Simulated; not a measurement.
# How the conductance of TiC/MgO/NbB2 changes with thickness, part 3 of 6

Aim: the conductance of TiC/MgO/NbB2 junctions as the barrier thickens. The lower electrode is TiC rock salt(111), the upper one NbB2 AlB2(0001); the barrier is MgO rock salt(111) (Mg and Mg faces). In the first transport cell, after relaxation, the nearest pair of electrode and barrier is Ti–Mg at 3.23 Å, at a slant, at the lower face and Nb–Mg at 3.15 Å, at a slant, at the upper one. All share a net of side 3.062 Å, which strains the lower electrode by +0.0 %, the upper one by -1.5 % and the barrier by +1.9 %, against typed lattice constants near PBE's. The first steps treat the bulk electrodes alone.

PBE DFT, plane waves, PAW files (the session's first sound run).

So far. Step 4 (Relaxing the interfaces): The largest force component on a free atom ends at 0.012 eV/Å. The work functions of the outer faces are 6.69 and 6.23 eV.

## (5) Transmission over a wide range of energy

This step: PBE DFT, plane waves, PAW files; ballistic transmission by layer matching between semi-infinite leads.

System of this step: TiC/MgO/NbB2. The cell holds 44 atoms: 8 Ti, 7 C, 4 Mg, 3 O, 8 Nb and 14 B. Cell: a = 3.062 Å, b = 3.062 Å, c = 67.458 Å, α = 90.0°, β = 90.0°, γ = 120.0°. Regions: left electrode, 15 atoms (8 Ti and 7 C); barrier, 7 atoms (4 Mg and 3 O); right electrode, 22 atoms (8 Nb and 14 B). Vacuum lies along c.

The relaxed core is set between ideal electrode layers (this cell holds 7 atomic planes between the electrodes; where that differs from the relaxed slab, whole periods were copied in or cut out without a new relaxation), which the solver continues as semi-infinite leads. A wide energy window on a coarse mesh (12×12) shows where the Fermi level lies against the barrier's bands; the projected density of states shows how far the metals' states reach in.

The input, input.yaml:

```yaml
crystal:
  lattice:
    - [3.062, 0.0, 0.0]
    - [-1.531, 2.6517697864, 0.0]
    - [0.0, 0.0, 67.4576695466]
  atoms:
    - { symbol: Ti, position: [0.33333333, 0.66666667, 0.103768779] }
    - { symbol: C, position: [0.66666667, 0.33333333, 0.1223189245] }
    - { symbol: Ti, position: [0.0, 0.0, 0.1408690701] }
    - { symbol: C, position: [0.33333333, 0.66666667, 0.1594192157] }
    - { symbol: Ti, position: [0.66666667, 0.33333333, 0.1779693612] }
    - { symbol: C, position: [0.0, 0.0, 0.1965195068] }
    - { symbol: Ti, position: [0.33333333, 0.66666667, 0.2150696524] }
    - { symbol: C, position: [0.66666667, 0.33333333, 0.233619798] }
    - { symbol: Ti, position: [0.0, 0.0, 0.2521699435] }
    - { symbol: C, position: [0.33333333, 0.66666667, 0.2707200891] }
    - { symbol: Ti, position: [0.66666667, 0.33333333, 0.2892702347] }
    - { symbol: C, position: [0.0, 0.0, 0.3078203802] }
    - { symbol: Ti, position: [0.33333333, 0.66666667, 0.3263705258] }
    - { symbol: C, position: [0.66666667, 0.33333333, 0.3449206714] }
    - { symbol: Ti, position: [0.0, 0.0, 0.359105826] }
    - { symbol: Mg, position: [0.33333333, 0.66666667, 0.3992257329] }
    - { symbol: O, position: [0.66666667, 0.33333333, 0.4177790943] }
    - { symbol: Mg, position: [0.0, 0.0, 0.4359594126] }
    - { symbol: O, position: [0.33333333, 0.66666667, 0.4539284241] }
    - { symbol: Mg, position: [0.66666667, 0.33333333, 0.472158727] }
    - { symbol: O, position: [0.0, 0.0, 0.4900733008] }
    - { symbol: Mg, position: [0.33333333, 0.66666667, 0.5088628879] }
    - { symbol: Nb, position: [0.66666667, 0.33333333, 0.5475583754] }
    - { symbol: B, position: [0.0, 0.0, 0.5708852929] }
    - { symbol: B, position: [0.33333333, 0.66666667, 0.5708852929] }
    - { symbol: Nb, position: [0.66666667, 0.33333333, 0.5959119028] }
    - { symbol: B, position: [0.0, 0.0, 0.6209385126] }
    - { symbol: B, position: [0.33333333, 0.66666667, 0.6209385126] }
    - { symbol: Nb, position: [0.66666667, 0.33333333, 0.6459651225] }
    - { symbol: B, position: [0.0, 0.0, 0.6709917323] }
    - { symbol: B, position: [0.33333333, 0.66666667, 0.6709917323] }
    - { symbol: Nb, position: [0.66666667, 0.33333333, 0.6960183422] }
    - { symbol: B, position: [0.0, 0.0, 0.721044952] }
    - { symbol: B, position: [0.33333333, 0.66666667, 0.721044952] }
    - { symbol: Nb, position: [0.66666667, 0.33333333, 0.7460715619] }
    - { symbol: B, position: [0.0, 0.0, 0.7710981718] }
    - { symbol: B, position: [0.33333333, 0.66666667, 0.7710981718] }
    - { symbol: Nb, position: [0.66666667, 0.33333333, 0.7961247816] }
    - { symbol: B, position: [0.0, 0.0, 0.8211513915] }
    - { symbol: B, position: [0.33333333, 0.66666667, 0.8211513915] }
    - { symbol: Nb, position: [0.66666667, 0.33333333, 0.8461780013] }
    - { symbol: B, position: [0.0, 0.0, 0.8712046112] }
    - { symbol: B, position: [0.33333333, 0.66666667, 0.8712046112] }
    - { symbol: Nb, position: [0.66666667, 0.33333333, 0.896231221] }
kpoints:
  mp_grid: { grid: [12, 12, 1] }
scf:
  occupations: { method: fermi_dirac, width: 0.1 }
  max_iter: 150
hamiltonian:
  xc: pbe
output:
  transmission:
    kmesh: [12, 12]
    e_range: [-4, 2]
    de: 0.1
    leads: [[6, 8], [32, 35]]
  dos: { projected: true, e_range: [-6, 5], de: 0.05 }
  write_potential: true
  write_density: true
  volumetric_format: npy
  elf: true
```

Command:

```sh
$ dft run input.yaml --threads 4 --pin off --max-ram 18432MiB --backend cpu --events-out ev --progress --plain --runs-dir out
```

Numbers of over 12 decimals in the logs are rounded to 6 here.

What it wrote:

```text
[...]
Crystal: 44 atoms, lattice volume = 547.737 Å³
Basis set: ecut = 420 eV, 10641 PW (Γ)
Bands: 208, of which v1, the nominal top of the filled ones, is band 164 counted from 1 (163 counted from 0)
Symmetry: 6 space group operations
[...]
k-points: 19 of 144 (time reversal used)
[...]
SCF iter   1: F=—  HF=-69785.672585 eV  |F-HF|=—  |Δ(HF+E_count)|=         —  Δρ=1.47e-2  dr2=1.84e2  ethr=1.77e-3  ⟨swp⟩=9.4  Hψ=20908  notcnv=0  defer=20
[...]
SCF iter  12: F=-69785.285260 eV  HF=-69785.285260 eV  |F-HF|=9.91e-9  |Δ(HF+E_count)|=   1.18e-8  Δρ=1.27e-6  dr2=1.73e-8  ethr=3.05e-11  ⟨swp⟩=2.5  Hψ=7193  notcnv=0
SCF 1 converged in 12 iterations: F = -69785.285260 eV  dr2 = 1.73e-8
[...]
transmission: 114 of 1121 steps passed
transmission: 226 of 1121 steps passed
[...]
transmission: 1121 of 1121 steps passed
WARN: The output density's exchange-correlation potential varies sharply where the density is thin. Do not read a vacuum level from v_tot or v_xc, or from such a field of the output density. On a cell that repeats whose density bears no net charge and no dipole along the vacuum's axis use v_es (v_loc + v_h of the components); under efield.dipole_correction with no amplitude use v_es + v_field, which holds any externa [...]
SCF converged after 12 iterations
Free energy (F): -69785.285260 eV
[...]
Internal energy: -69784.719595 eV  (E = F + TS)
E sigma→0 (E₀):  -69785.002427 eV
Entropy (-TS):   -0.565665 eV (-12.856 meV/atom)
Fermi energy:    11.994333 eV
[...]
--- Band table (eV; the first three rows and the last of 19) ---
  k-point 0: bands = [... 160 lower, 11.5834, 11.5886, 11.5886, 11.6117, 11.6117, 11.6219, 11.6254, 12.0399, ... 40 higher]
  k-point 1: bands = [... 160 lower, 11.5703, 11.6479, 11.6554, 11.7645, 11.8051, 11.8487, 11.8949, 11.9722, ... 40 higher]
  k-point 2: bands = [... 160 lower, 11.6253, 11.6561, 11.6651, 11.6948, 11.8362, 11.8484, 11.9017, 11.9838, ... 40 higher]
  k-point 18: bands = [... 160 lower, 11.9351, 12.2110, 12.2122, 12.3033, 12.3041, 12.6750, 12.7275, 12.7297, ... 40 higher]
--- Transmission ---
  basis      : 73 plane waves across, 59 finite elements along
  points     : 19, standing for a mesh of 12 x 12
  energies   : 61 from -4.000000 to 2.000000 eV about the Fermi level, 0.100000 eV apart; the leads are filled to 0.000000 eV, and channels, transmission and decay are at 0.000000 eV
  crystal 0  : C1Ti1, at the sites [6, 8], period 2.5027 Å, over 17.52 Å; its Hamiltonian steps by up to 15.0 meV
    offset         : up to 0.0000 Å between an atom of the period and one for which it stands
    channels       : 2.916667e-1 a spin
    conductance    : none, the energies end too early or step too widely for 300 K: set another output.transmission.e_range or a lower de, or, where they end at an eighth of basis.ecutwfc, a higher one
    slowest decay  : 0.0302 /Å at (0.1667, 0.0000)
  crystal 1  : Nb1B2, at the sites [32, 35], period 3.3765 Å, over 23.64 Å; its Hamiltonian steps by up to 5.3 meV
[...]
channels       : 1.409722e0 a spin
[...]
slowest decay  : 0.0355 /Å at (0.3333, 0.3333)
  junction   : crystal 0 to crystal 1, 17.11 to 46.68 Å
    transmission   : 1.334748e-5 a spin
[...]
```

The job ended after 3.2 min (4 threads of Arm Neoverse V2, shared host; peak memory 4 GiB; 12 min of CPU time).

This step gave:

| Property | Result |
| --- | --- |
| free energy | -69785.2853 eV |
| Fermi energy | 11.99 eV |
| level to which the leads are filled | 0 eV from the Fermi level |
| transmission at the Fermi level (a spin, zone mean) | 1.33e-5 |
| channels of the lower lead | 0.2917 |
| channels of the upper lead | 1.410 |
| potential step in the lower lead | 15 meV |
| potential step in the upper lead | 5.3 meV |

One spin. Transmission, zone mean against energy, zero at the Fermi level:

| energy (eV) | transmission, zone mean |
| --- | --- |
| -4.00 | 0.00744 |
| -3.80 | 0.00856 |
| -3.70 | 5.3e-4 |
| -3.50 | 3.5e-4 |
| -3.40 | 4.8e-4 |
| -3.20 | 5.2e-4 |
| -3.00 | 0.00159 |
| -2.90 | 0.00759 |
| -2.70 | 0.0382 |
| -2.50 | 0.0151 |
| -2.40 | 0.00351 |
| -2.20 | 9.9e-5 |
| -2.10 | 3.5e-5 |
| -1.90 | 7.8e-6 |
| -1.70 | 3.8e-6 |
| -1.60 | 4.1e-6 |
| -1.40 | 2.3e-6 |
| -1.20 | 5.0e-6 |
| -1.10 | 2.3e-6 |
| -0.90 | 2.4e-6 |
| -0.80 | 2.6e-6 |
| -0.60 | 3.6e-6 |
| -0.40 | 7.8e-8 |
| -0.30 | 2.4e-5 |
| -0.10 | 4.1e-7 |
| 0.00 | 1.3e-5 |
| 0.10 | 2.1e-5 |
| 0.20 | 5.8e-5 |
| 0.40 | 1.9e-4 |
| 0.50 | 2.9e-4 |
| 0.70 | 1.3e-4 |
| 0.90 | 2.3e-4 |
| 1.00 | 8.6e-4 |
| 1.20 | 3.7e-4 |
| 1.40 | 4.7e-4 |
| 1.50 | 0.00117 |
| 1.60 | 0.00860 |
| 1.70 | 0.00175 |
| 1.80 | 0.00506 |
| 2.00 | 2.8e-4 |

One spin. The open channels, zone mean by energy, zero at the Fermi level:

| energy (eV) | lower lead | upper lead |
| --- | --- | --- |
| -4.00 | 1.07 | 0.979 |
| -3.80 | 1.11 | 0.993 |
| -3.60 | 0.944 | 1.03 |
| -3.40 | 0.861 | 1 |
| -3.20 | 0.632 | 0.938 |
| -3.00 | 1.01 | 0.646 |
| -2.80 | 1.27 | 0.646 |
| -2.60 | 1.60 | 0.646 |
| -2.30 | 2.10 | 0.438 |
| -2.10 | 1.98 | 0.229 |
| -1.90 | 1.85 | 0.271 |
| -1.70 | 1.52 | 0.340 |
| -1.50 | 1.46 | 0.299 |
| -1.30 | 1.25 | 0.479 |
| -1.10 | 1.04 | 0.618 |
| -0.90 | 0.875 | 0.743 |
| -0.70 | 0.833 | 0.743 |
| -0.50 | 0.542 | 1.03 |
| -0.30 | 0.5 | 1.24 |
| -0.10 | 0.333 | 1.24 |
| 0.00 | 0.292 | 1.41 |
| 0.10 | 0.333 | 1.40 |
| 0.30 | 0.542 | 1.60 |
| 0.60 | 0.583 | 1.83 |
| 0.80 | 0.729 | 2.12 |
| 1.00 | 0.938 | 1.91 |
| 1.20 | 1.05 | 1.91 |
| 1.40 | 1.01 | 1.74 |
| 1.60 | 1.26 | 1.62 |
| 1.80 | 1.35 | 1.35 |
| 2.00 | 1.31 | 1.20 |

Transmission over k1 and k2. At 0.0000 eV from the Fermi level.

Values in units of 1e-4, 12 rows by 12 columns:
```
0.0 0.0 0.0 0.0 0.0 0.0 0.0 0.0 0.0 0.0 0.0 0.0
0.0 0.0 0.0 0.0 0.0 0.0 0.0 0.0 0.0 0.0 0.0 0.0
0.0 0.0 0.0 0.2 0.0 0.0 0.2 0.0 0.0 0.0 0.0 0.0
0.0 0.0 0.0 0.0 0.0 0.0 0.0 0.0 0.0 0.0 0.0 0.0
0.0 0.0 0.0 0.0 0.0 3.0 3.0 0.0 0.0 0.0 0.0 0.0
0.0 0.0 0.0 0.2 0.0 3.0 0.1 3.0 0.0 0.2 0.0 0.0
0.0 0.0 0.0 0.0 0.0 0.0 3.0 3.0 0.0 0.0 0.0 0.0
0.0 0.0 0.0 0.0 0.0 0.0 0.0 0.0 0.0 0.0 0.0 0.0
0.0 0.0 0.0 0.0 0.0 0.0 0.2 0.0 0.0 0.2 0.0 0.0
0.0 0.0 0.0 0.0 0.0 0.0 0.0 0.0 0.0 0.0 0.0 0.0
0.0 0.0 0.0 0.0 0.0 0.0 0.0 0.0 0.0 0.0 0.0 0.0
0.0 0.0 0.0 0.0 0.0 0.0 0.0 0.0 0.0 0.0 0.0 0.0
```
Columns: k1 (b1) from -0.5 to 0.417; rows upwards: k2 (b2) from -0.5 to 0.417.

Open channels of the lower lead over k1 and k2. At 0.0000 eV from the Fermi level.

Values, 12 rows by 12 columns:
```
0.00 1.00 0.00 0.00 0.00 0.00 1.00 0.00 0.00 0.00 0.00 0.00
0.00 0.00 1.00 0.00 0.00 0.00 1.00 0.00 0.00 0.00 0.00 0.00
0.00 0.00 0.00 1.00 0.00 0.00 1.00 0.00 0.00 0.00 0.00 0.00
0.00 0.00 0.00 0.00 0.00 0.00 0.00 0.00 0.00 0.00 0.00 0.00
0.00 0.00 0.00 0.00 0.00 3.00 3.00 0.00 0.00 0.00 0.00 0.00
1.00 1.00 1.00 1.00 0.00 3.00 3.00 3.00 0.00 1.00 1.00 1.00
0.00 0.00 0.00 0.00 0.00 0.00 3.00 3.00 0.00 0.00 0.00 0.00
0.00 0.00 0.00 0.00 0.00 0.00 0.00 0.00 0.00 0.00 0.00 0.00
0.00 0.00 0.00 0.00 0.00 0.00 1.00 0.00 0.00 1.00 0.00 0.00
0.00 0.00 0.00 0.00 0.00 0.00 1.00 0.00 0.00 0.00 1.00 0.00
0.00 0.00 0.00 0.00 0.00 0.00 1.00 0.00 0.00 0.00 0.00 1.00
1.00 0.00 0.00 0.00 0.00 0.00 1.00 0.00 0.00 0.00 0.00 0.00
```
Columns: k1 (b1) from -0.5 to 0.417; rows upwards: k2 (b2) from -0.5 to 0.417.

Open channels of the upper lead over k1 and k2. At 0.0000 eV from the Fermi level.

Ten even steps from '_' (0.00) to '@' (5.00):
```
::__::====::__::::::::::
::::__==::==__::::::__::
====================::::
::==::==**::**==::==::::
::::====::****::====::::
______==****@@****==____
::::::====::****::====::
::::::==::==**::**==::==
==::::==================
::::__::::::__==::==__::
::::::::::::__::====::__
__::::==::::__::::==::::
```
Columns: k1 (b1) from -0.5 to 0.417; rows upwards: k2 (b2) from -0.5 to 0.417.

Projected DOS an atom over height of the atomic layer and energy from the Fermi level. Layers: Ti C Ti C Ti C Ti C Ti C Ti C Ti C Ti Mg O Mg O Mg O Mg Nb B2 Nb B2 Nb B2 Nb B2 Nb B2 Nb B2 Nb B2 Nb; projections on atoms miss part of the total, and the computed bands can run out at the top of the range; a column is the mean of 3 neighbouring layers, the last of those left over.

Values in states/eV, 22 rows by 13 columns, each cell a mean:
```
1.65 0.64 1.19 0.57 1.29 0.07 0.05 0.37 1.03 0.66 1.07 0.64 0.90
1.13 0.47 0.76 0.59 0.75 0.04 0.03 0.32 0.77 0.58 0.88 0.39 0.85
1.28 0.46 0.66 0.52 0.49 0.03 0.02 0.27 0.72 0.42 0.76 0.44 1.34
0.72 0.31 0.48 0.27 0.36 0.01 0.01 0.33 0.86 0.50 0.84 0.52 1.98
0.51 0.24 0.39 0.18 0.52 0.01 0.00 0.31 0.73 0.40 0.64 0.49 1.49
0.34 0.13 0.20 0.17 1.05 0.06 0.01 0.32 0.67 0.48 0.74 0.37 1.11
1.22 0.18 0.16 0.20 0.66 0.02 0.02 0.77 0.56 0.40 0.65 0.37 1.56
1.13 0.24 0.20 0.21 0.36 0.01 0.01 0.54 0.44 0.26 0.47 0.30 1.93
0.20 0.17 0.18 0.17 0.45 0.10 0.01 0.27 0.37 0.26 0.41 0.20 1.64
0.22 0.32 0.33 0.33 0.34 0.10 0.02 0.53 0.25 0.18 0.29 0.17 1.61
0.35 0.52 0.57 0.47 0.32 0.08 0.02 0.39 0.16 0.08 0.14 0.07 0.35
0.54 0.74 0.66 0.75 0.41 0.09 0.03 0.29 0.15 0.06 0.11 0.08 0.30
0.86 1.18 1.18 1.21 0.53 0.10 0.05 0.34 0.21 0.11 0.19 0.14 0.58
1.13 1.32 1.23 1.18 0.78 0.06 0.11 0.46 0.32 0.17 0.26 0.23 0.86
0.89 0.84 0.80 0.99 1.61 0.03 0.02 0.36 0.48 0.28 0.42 0.35 0.89
0.50 0.51 0.42 0.52 0.65 0.02 0.09 0.34 0.60 0.40 0.56 0.40 0.50
0.61 0.63 0.52 0.63 0.64 0.23 0.77 0.33 0.74 0.58 0.77 0.62 0.42
0.53 0.54 0.48 0.50 0.44 0.77 2.07 0.27 0.61 0.56 0.65 0.49 0.32
0.37 0.33 0.32 0.32 0.56 0.70 1.45 0.42 0.92 0.78 0.87 0.80 0.51
0.18 0.18 0.17 0.21 0.36 0.64 1.10 0.29 0.65 0.64 0.74 0.62 0.28
0.09 0.12 0.10 0.13 0.16 0.47 0.52 0.25 0.45 0.44 0.45 0.44 0.17
0.01 0.02 0.03 0.04 0.05 0.42 0.59 0.28 0.44 0.41 0.42 0.44 0.18
```
Columns: height of the atomic layer (Å) from 8.25 to 60.5 (not evenly spaced); rows upwards: energy from the Fermi level (eV) from -6 to 2.75.

Valence density in the ca plane at fractional y = 0.333, with atoms of C and Ti and O and Mg and Nb within 0.2 Å of it. It is the smooth field of the valence electrons, not physical close to the nuclei.

Values in units of 1e0 e/Å³, 5 rows by 16 columns, each cell a mean:
```
0.0 0.0 0.0 0.0 0.0 0.0 0.1 0.5 1.0 0.3 0.2 1.3 2.2 0.3 0.2 0.8
0.0 0.0 0.0 0.0 0.0 0.0 0.1 0.7 1.6 0.4 0.2 3.6 6.0 0.2 0.2 1.3
0.0 0.0 0.0 0.0 0.0 0.0 0.1 0.5 1.0 0.3 0.2 1.4 2.3 0.3 0.2 0.8
0.0 0.0 0.0 0.0 0.0 0.0 0.3 0.4 0.3 0.4 0.5 0.4 0.3 0.5 0.5 0.3
0.0 0.0 0.0 0.0 0.0 0.0 0.2 0.4 0.3 0.4 0.5 0.3 0.3 0.5 0.5 0.3
```
Columns run along c (16.0 Å, from fractional 0.00 to 0.24 of the cell), rows up along a (3.1 Å). Atoms in or near the plane, at fractional coordinates: C at (0.12, 0.67), Ti at (0.18, 0.67), C at (0.23, 0.67).

Electrostatic potential energy in the ca plane at fractional y = 0.333, with atoms of C and Ti and O and Mg and Nb within 0.2 Å of it. With pseudopotentials it is smooth inside the atoms' cores, unlike the true potential.

Ten even steps from '0' (-70 eV) to '9' (13 eV), each cell a mean:
```
99999878999999999985568999975568999986468999
99998414899999999851026999841026999851025899
99997201799999999840015899830015899840004899
99998524899999999862126999851137999862026899
99999888999999999986568999986578999986568999
99999999999999999999999999999999999999999999
89999999999998999999999989999999988999999988
99999999999999999999899999998899999999899999
```
Columns run along c (16.0 Å, from fractional 0.44 to 0.68 of the cell; values clipped at the 3rd and 97th percentile), rows up along a (3.1 Å). Atoms in or near the plane, at fractional coordinates: Mg at (0.47, 0.67), Nb at (0.55, 0.67), Nb at (0.60, 0.67), Nb at (0.65, 0.67).

ELF in the ca plane at fractional y = 0.333, with atoms of C and Ti and O and Mg and Nb within 0.2 Å of it. It is the smooth field of the valence electrons, not physical close to the nuclei.

Values, 5 rows by 16 columns, each cell a mean:
```
0.76 0.53 0.13 0.17 0.22 0.20 0.15 0.42 0.29 0.64 0.32 0.31 0.58 0.39 0.35 0.41
0.63 0.68 0.08 0.13 0.34 0.08 0.14 0.50 0.42 0.53 0.38 0.22 0.54 0.51 0.15 0.53
0.75 0.53 0.14 0.18 0.22 0.19 0.14 0.41 0.30 0.64 0.33 0.31 0.58 0.40 0.35 0.42
0.27 0.12 0.28 0.54 0.14 0.60 0.19 0.24 0.38 0.25 0.56 0.65 0.27 0.40 0.74 0.38
0.25 0.11 0.29 0.55 0.15 0.61 0.20 0.23 0.39 0.24 0.57 0.66 0.26 0.41 0.75 0.38
```
Columns run along c (16.0 Å, from fractional 0.41 to 0.65 of the cell), rows up along a (3.1 Å). Atoms in or near the plane, at fractional coordinates: O at (0.42, 0.67), Mg at (0.47, 0.67), Nb at (0.55, 0.67), Nb at (0.60, 0.67), Nb at (0.65, 0.67).

At the Fermi level the transmission is 1.3e-5, as a zone mean for one spin on this coarse mesh. At the Fermi level the layers of this cell's barrier hold from 0.0014 to 0.090 states an eV and atom. In the worse lead the potential repeats within 15 meV, which the program lets pass.

(Part 3 of 6 ends here.)

[Logs are printed without paths, hosts, clocks, repeated set-up lines and the standing remarks that a program may print on its own settings, such as how far it seeks lower states.]

[Hosts, paths, dates, database ids (printed as entryN), source tags and the programs' standing remarks are cut or masked in the printed files.]
